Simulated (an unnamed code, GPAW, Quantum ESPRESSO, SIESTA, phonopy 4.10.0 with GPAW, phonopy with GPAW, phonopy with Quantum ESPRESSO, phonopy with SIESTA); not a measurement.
# RbBiS3 (Pm-3m): zone-centre modes from displaced atoms, part 2 of 3

Aim: the zone-centre modes of RbBiS3 (Pm-3m) from the forces on displaced atoms, in more than one program.

Quantum ESPRESSO 7.5; DFT PBE, scalar-relativistic, plane waves, JTH PAW pseudopotentials (first level; the others are named where they enter).

So far, highest optical zone-centre mode (no LO-TO term) (cm⁻¹): step 5 (force constants by phonopy, Quantum ESPRESSO PBE (own cell)) 158.

The structure was built from a prototype and need not be the compound's stable phase.

**7. Forces on displaced atoms, GPAW PBE (own cell)**

Level of this step: DFT PBE, scalar-relativistic, plane waves, GPAW PAW setups (GPAW).

File forces.py:

```python
import os
import numpy as np
from ase.io import read, write
from gpaw import GPAW, PW, FermiDirac
from glob import glob
from ase.parallel import parprint, world

def calculator(label):
    return GPAW(mode=PW(500), xc='PBE', kpts={'size': (8, 8, 8), 'gamma': True}, occupations=FermiDirac(0.1),
                convergence={'forces': 1e-4, 'density': 1e-7}, maxiter=200, txt=label + '.txt')

forces = []
for name in sorted(glob('POSCAR-*')):
    atoms = read(name, format='vasp')
    atoms.calc = calculator(name.replace('POSCAR', 'disp'))
    forces.append(atoms.get_forces())
    parprint(name, 'energy', round(atoms.get_potential_energy(), 6), 'eV  largest force', round(float(abs(forces[-1]).max()), 5), 'eV/A', flush=True)
if world.rank == 0:
    np.save('forces.npy', np.array(forces))
```

File POSCAR:

```
Rb Bi S 
 1.0000000000000000
     5.3447598999999997    0.0000000000000000    0.0000000000000000
     0.0000000000000000    5.3447598999999997    0.0000000000000000
     0.0000000000000000    0.0000000000000000    5.3447598999999997
 Rb  Bi  S  
   1   1   3
Direct
  0.0000000000000000  0.0000000000000000  0.0000000000000000
  0.5000000000000000  0.5000000000000000  0.5000000000000000
  0.5000000000000000  0.5000000000000000  0.0000000000000000
  0.5000000000000000  0.0000000000000000  0.5000000000000000
  0.0000000000000000  0.5000000000000000  0.5000000000000000
```

File displace.py:

```python
import phonopy
from phonopy.interface.calculator import read_crystal_structure, write_supercells_with_displacements

cell, info = read_crystal_structure('POSCAR', interface_mode='vasp')
ph = phonopy.Phonopy(cell, supercell_matrix=[1, 1, 1], primitive_matrix='P')
ph.generate_displacements(distance=0.01)
write_supercells_with_displacements('vasp', ph.supercell, ph.supercells_with_displacements)
ph.save('phonopy_disp.yaml')
print(len(ph.supercells_with_displacements), 'displaced supercells of', len(ph.supercell), 'atoms')
```

Launch:

```sh
> python displace.py
> mpirun -n 4 gpaw python forces.py
```

Output:

```text
POSCAR-001 energy -18.869335 eV  largest force 0.0062 eV/A
POSCAR-002 energy -18.869301 eV  largest force 0.02211 eV/A
POSCAR-003 energy -18.869302 eV  largest force 0.01964 eV/A
```

Numbers from this step:

| Item | Value |
| --- | --- |
| net force left over, by displaced cell | 0, 4.00e-5, 2.00e-5 eV/Å |

The largest force components lie between 0.0062 and 0.022 eV/Å.

**8. From forces to phonons, GPAW PBE (own cell)**

File phonons.py:

```python
import numpy as np
import phonopy

ph = phonopy.load('phonopy_disp.yaml', produce_fc=False, is_nac=False)
f = np.load('forces.npy')
ph.forces = f - f.mean(axis=1, keepdims=True)
ph.produce_force_constants()
ph.symmetrize_force_constants()
ph.run_qpoints([[0, 0, 0]])
print('THz', np.round(ph.qpoints.frequencies[0], 3))
ph.set_irreps([0, 0, 0], degeneracy_tolerance=0.05)
ph.show_irreps()
```

Launch:

```sh
> python phonons.py
```

Output:

```text
THz [-1.682 -1.682 -1.682 -1.268 -1.268 -1.268 -0.     0.     0.     1.528
  1.528  1.528  4.851  4.851  4.851]

-------------------------------
  Irreducible representations
-------------------------------
q-point: [0. 0. 0.]
Point group: m-3m
Point group at q-point: m-3m

Original rotation matrices:

     1         2         3         4         5         6
 --------  --------  --------  --------  --------  --------
  1  0  0  -1  0  0   0 -1  0   0  1  0  -1  0  0   1  0  0
  0  1  0   0 -1  0   1  0  0  -1  0  0   0 -1  0   0  1  0
  0  0  1   0  0 -1   0  0  1   0  0 -1   0  0  1   0  0 -1

     7         8         9        10        11        12
 --------  --------  --------  --------  --------  --------
  0  1  0   0 -1  0   1  0  0  -1  0  0   0 -1  0   0  1  0
 -1  0  0   1  0  0   0 -1  0   0  1  0  -1  0  0   1  0  0
  0  0  1   0  0 -1   0  0 -1   0  0  1   0  0 -1   0  0  1

    13        14        15        16        17        18
 --------  --------  --------  --------  --------  --------
 -1  0  0   1  0  0   0  1  0   0 -1  0   0  0  1   0  0 -1
  0  1  0   0 -1  0   1  0  0  -1  0  0   1  0  0  -1  0  0
  0  0 -1   0  0  1   0  0 -1   0  0  1   0  1  0   0 -1  0

    19        20        21        22        23        24
 --------  --------  --------  --------  --------  --------
  0  0  1   0  0 -1   0  0  1   0  0 -1   0  0  1   0  0 -1
  0 -1  0   0  1  0  -1  0  0   1  0  0   0  1  0   0 -1  0
  1  0  0  -1  0  0   0 -1  0   0  1  0  -1  0  0   1  0  0

    25        26        27        28        29        30
 --------  --------  --------  --------  --------  --------
  0  0 -1   0  0  1   0  0 -1   0  0  1   0  0 -1   0  0  1
  1  0  0  -1  0  0   0 -1  0   0  1  0  -1  0  0   1  0  0
  0 -1  0   0  1  0  -1  0  0   1  0  0   0  1  0   0 -1  0

    31        32        33        34        35        36
 --------  --------  --------  --------  --------  --------
  0  0 -1   0  0  1   0  1  0   0 -1  0   1  0  0  -1  0  0
[...]
37        38        39        40        41        42
 --------  --------  --------  --------  --------  --------
[...]
43        44        45        46        47        48
 --------  --------  --------  --------  --------  --------
[...]
Transformation matrix:

 1.000  0.000  0.000
 0.000  1.000  0.000
 0.000  0.000  1.000

Rotation matrices after transformation matrix:

     E         i        C4        S4       C4^2       sgh
 --------  --------  --------  --------  --------  --------
[...]
C4        S4       C4^2       sgh       C2        sgd
 --------  --------  --------  --------  --------  --------
[...]
C4^2       sgh       C2        sgd       C3        S6
 --------  --------  --------  --------  --------  --------
[...]
C2        sgd       C3        S6        C4        S4
 --------  --------  --------  --------  --------  --------
[...]
C3        S6        C2        sgd       C3        S6
 --------  --------  --------  --------  --------  --------
[...]
C4        S4        C3        S6        C4        S4
 --------  --------  --------  --------  --------  --------
[...]
0  1  0   0 -1  0   0  0  1   0  0 -1   0  0  1   0  0 -1
  1  0  0  -1  0  0   1  0  0  -1  0  0   0 -1  0   0  1  0

    C3        S6        C2        sgd       C3        S6
 --------  --------  --------  --------  --------  --------
  0 -1  0   0  1  0  -1  0  0   1  0  0   0 -1  0   0  1  0
  0  0  1   0  0 -1   0  0  1   0  0 -1   0  0 -1   0  0  1
 -1  0  0   1  0  0   0  1  0   0 -1  0   1  0  0  -1  0  0

    C2        sgd       C3        S6        C4        S4
 --------  --------  --------  --------  --------  --------
 -1  0  0   1  0  0   0  1  0   0 -1  0   1  0  0  -1  0  0
  0  0 -1   0  0  1   0  0 -1   0  0  1   0  0 -1   0  0  1
  0 -1  0   0  1  0  -1  0  0   1  0  0   0  1  0   0 -1  0

Character table:

  1 (  -1.682): T1u
    ( 3,   0.0) ( 3, 180.0) ( 1,   0.0) ( 1, 180.0) ( 1, 180.0) ( 1,   0.0)
    ( 1,   0.0) ( 1, 180.0) ( 1, 180.0) ( 1,   0.0) ( 1, 180.0) ( 1,   0.0)
    ( 1, 180.0) ( 1,   0.0) ( 1, 180.0) ( 1,   0.0) ( 0,   0.0) ( 0,   0.0)
    ( 1, 180.0) ( 1,   0.0) ( 0,   0.0) ( 0,   0.0) ( 1,   0.0) ( 1, 180.0)
    ( 0,   0.0) ( 0,   0.0) ( 1, 180.0) ( 1,   0.0) ( 0,   0.0) ( 0,   0.0)
    ( 1,   0.0) ( 1, 180.0) ( 0,   0.0) ( 0,   0.0) ( 1,   0.0) ( 1, 180.0)
    ( 0,   0.0) ( 0,   0.0) ( 1, 180.0) ( 1,   0.0) ( 0,   0.0) ( 0,   0.0)
    ( 1, 180.0) ( 1,   0.0) ( 0,   0.0) ( 0,   0.0) ( 1,   0.0) ( 1, 180.0)

  4 (  -1.268): T2u
    ( 3,   0.0) ( 3, 180.0) ( 1, 180.0) ( 1,   0.0) ( 1, 180.0) ( 1,   0.0)
    ( 1, 180.0) ( 1,   0.0) ( 1, 180.0) ( 1,   0.0) ( 1,   0.0) ( 1, 180.0)
    ( 1, 180.0) ( 1,   0.0) ( 1,   0.0) ( 1, 180.0) ( 0,   0.0) ( 0,   0.0)
    ( 1,   0.0) ( 1, 180.0) ( 0,   0.0) ( 0,   0.0) ( 1, 180.0) ( 1,   0.0)
    ( 0,   0.0) ( 0,   0.0) ( 1,   0.0) ( 1, 180.0) ( 0,   0.0) ( 0,   0.0)
    ( 1, 180.0) ( 1,   0.0) ( 0,   0.0) ( 0,   0.0) ( 1, 180.0) ( 1,   0.0)
    ( 0,   0.0) ( 0,   0.0) ( 1,   0.0) ( 1, 180.0) ( 0,   0.0) ( 0,   0.0)
    ( 1,   0.0) ( 1, 180.0) ( 0,   0.0) ( 0,   0.0) ( 1, 180.0) ( 1,   0.0)

  7 (  -0.000): T1u
[...]
10 (   1.528): T1u
[...]
13 (   4.851): T1u
    ( 3,   0.0) ( 3, 180.0) ( 1,   0.0) ( 1, 180.0) ( 1, 180.0) ( 1,   0.0)
    ( 1,   0.0) ( 1, 180.0) ( 1, 180.0) ( 1,   0.0) ( 1, 180.0) ( 1,   0.0)
    ( 1, 180.0) ( 1,   0.0) ( 1, 180.0) ( 1,   0.0) ( 0,   0.0) ( 0,   0.0)
    ( 1, 180.0) ( 1,   0.0) ( 0,   0.0) ( 0,   0.0) ( 1,   0.0) ( 1, 180.0)
    ( 0,   0.0) ( 0,   0.0) ( 1, 180.0) ( 1,   0.0) ( 0,   0.0) ( 0,   0.0)
    ( 1,   0.0) ( 1, 180.0) ( 0,   0.0) ( 0,   0.0) ( 1,   0.0) ( 1, 180.0)
    ( 0,   0.0) ( 0,   0.0) ( 1, 180.0) ( 1,   0.0) ( 0,   0.0) ( 0,   0.0)
    ( 1, 180.0) ( 1,   0.0) ( 0,   0.0) ( 0,   0.0) ( 1,   0.0) ( 1, 180.0)
```

Worked out from the results:

- highest optical zone-centre mode (no LO-TO term): 161.8 cm⁻¹
- lowest optical zone-centre mode: -56.12 cm⁻¹

No LO-TO term; unit eigenvectors of the mass-weighted matrix. The modes at Γ (shares of kinetic energy by element, %) (negative means imaginary):

```
mode  frequency (cm⁻¹)  symmetry  Rb %  Bi %  S %
   1             -56.1       T1u     1    27   72
   2             -56.1       T1u     1    27   72
   3             -56.1       T1u     1    27   72
   4             -42.3       T2u     0     0  100
   5             -42.3       T2u     0     0  100
   6             -42.3       T2u     0     0  100
   7               0.0       T1u    22    53   25
   8               0.0       T1u    22    53   25
   9               0.0       T1u    22    53   25
  10              51.0       T1u    77    11   12
  11              51.0       T1u    77    11   12
  12              51.0       T1u    77    11   12
  13             161.8       T1u     0     9   91
  14             161.8       T1u     0     9   91
  15             161.8       T1u     0     9   91
```

Displacements in mode 3 (-56.1 cm⁻¹), the largest set to 1:
```
Rb1 -0.02  0.11 -0.04
Bi2  0.05 -0.34  0.13
S3  -0.14  1.00  0.04
S4  -0.14 -0.09 -0.37
S5   0.01  1.00 -0.37
```

Displacements in mode 4 (-42.3 cm⁻¹), the largest set to 1:
```
Rb1  0.00  0.00  0.00
Bi2  0.00  0.00  0.00
S3  -0.11  0.83  0.00
S4   0.11  0.00 -1.00
S5   0.00 -0.83  1.00
```

The highest optical mode goes from 158 cm⁻¹ in the first level to 162 cm⁻¹, in a cell 0.4 % smaller, which alone would push it that way.

**9. The two compared: Quantum ESPRESSO PBE JTH PAW 40 (own cell) and GPAW PBE 500 (own cell)**

Both runs label their modes, so like is set beside like.

Numbers from this step:

* root-mean-square difference: 5.8 cm⁻¹
* largest difference: 10.88 cm⁻¹

Optical modes, paired by symmetry label. Frequencies side by side, by row:

```
q (reciprocal lattice)  mode  Quantum ESPRESSO PBE JTH PAW 40 (own cell) (cm⁻¹)  GPAW PBE 500 (own cell) (cm⁻¹)
                 0 0 0     1                                             -57.61                          -56.12
                 0 0 0     2                                             -57.61                          -56.12
                 0 0 0     3                                             -57.61                          -56.12
                 0 0 0     4                                             -53.18                           -42.3
                 0 0 0     5                                             -53.18                           -42.3
                 0 0 0     6                                             -53.18                           -42.3
                 0 0 0    10                                              51.29                           50.96
                 0 0 0    11                                              51.29                           50.96
                 0 0 0    12                                              51.29                           50.96
                 0 0 0    13                                              158.1                           161.8
                 0 0 0    14                                              158.1                           161.8
                 0 0 0    15                                              158.1                           161.8
```

The largest difference on the solved modes is 10.9 cm⁻¹, 6.9 % of the first level's highest frequency, on a mode that goes from 53i to 42i cm⁻¹.

**10. Displaced cells, GPAW PBE szp(dzp)**

Atomic orbitals (szp(dzp)) on a grid make a smaller and less complete basis than plane waves.

This step: DFT PBE, scalar-relativistic, numerical atomic orbitals (szp(dzp)), GPAW PAW setups (GPAW 26.7.0).

Changes to forces.py since step 7:

```diff
@@ -3,3 +3,3 @@
 from ase.io import read, write
-from gpaw import GPAW, PW, FermiDirac
+from gpaw import GPAW, FermiDirac
 from glob import glob
@@ -8,4 +8,4 @@
 def calculator(label):
-    return GPAW(mode=PW(500), xc='PBE', kpts={'size': (8, 8, 8), 'gamma': True}, occupations=FermiDirac(0.1),
-                convergence={'forces': 1e-4, 'density': 1e-7}, maxiter=200, txt=label + '.txt')
+    return GPAW(mode='lcao', basis='szp(dzp)', h=0.14, xc='PBE', kpts={'size': (8, 8, 8), 'gamma': True},
+                occupations=FermiDirac(0.1), convergence={'density': 1e-7}, maxiter=200, txt=label + '.txt')
```

File POSCAR:

```
Rb Bi S 
 1.0000000000000000
     5.3516357000000001    0.0000000000000000    0.0000000000000000
     0.0000000000000000    5.3516357000000001    0.0000000000000000
     0.0000000000000000    0.0000000000000000    5.3516357000000001
 Rb  Bi  S  
   1   1   3
Direct
  0.0000000000000000  0.0000000000000000  0.0000000000000000
  0.5000000000000000  0.5000000000000000  0.5000000000000000
  0.5000000000000000  0.5000000000000000  0.0000000000000000
  0.5000000000000000  0.0000000000000000  0.5000000000000000
  0.0000000000000000  0.5000000000000000  0.5000000000000000
```

displace.py is that of step 7.

Launch:

```sh
> python displace.py
> mpirun -n 4 gpaw python forces.py
```

Output:

```text
POSCAR-001 energy -16.026664 eV  largest force 0.00995 eV/A
POSCAR-002 energy -16.026634 eV  largest force 0.0344 eV/A
POSCAR-003 energy -16.026454 eV  largest force 0.05348 eV/A
```

Worked out from the results:

```
net force left over, by displaced cell : 0.00165, 0.00405, 0.02604 eV/Å
```

The largest force components lie between 0.0100 and 0.053 eV/Å. The forces don't sum to zero: up to 0.026 eV/Å is left over, a ripple of the grid that the frequencies inherit.

(Continued in part 3 of 3.)

[Host names and launcher messages were left out of these logs when they were recorded.]

[Logs are printed without paths, hosts, clocks, repeated set-up lines and the standing remarks that a program may print on its own settings, such as how far it seeks lower states.]

[Hosts, paths, dates, database ids (printed as entryN), source tags and the programs' standing remarks are cut or masked in the printed files.]
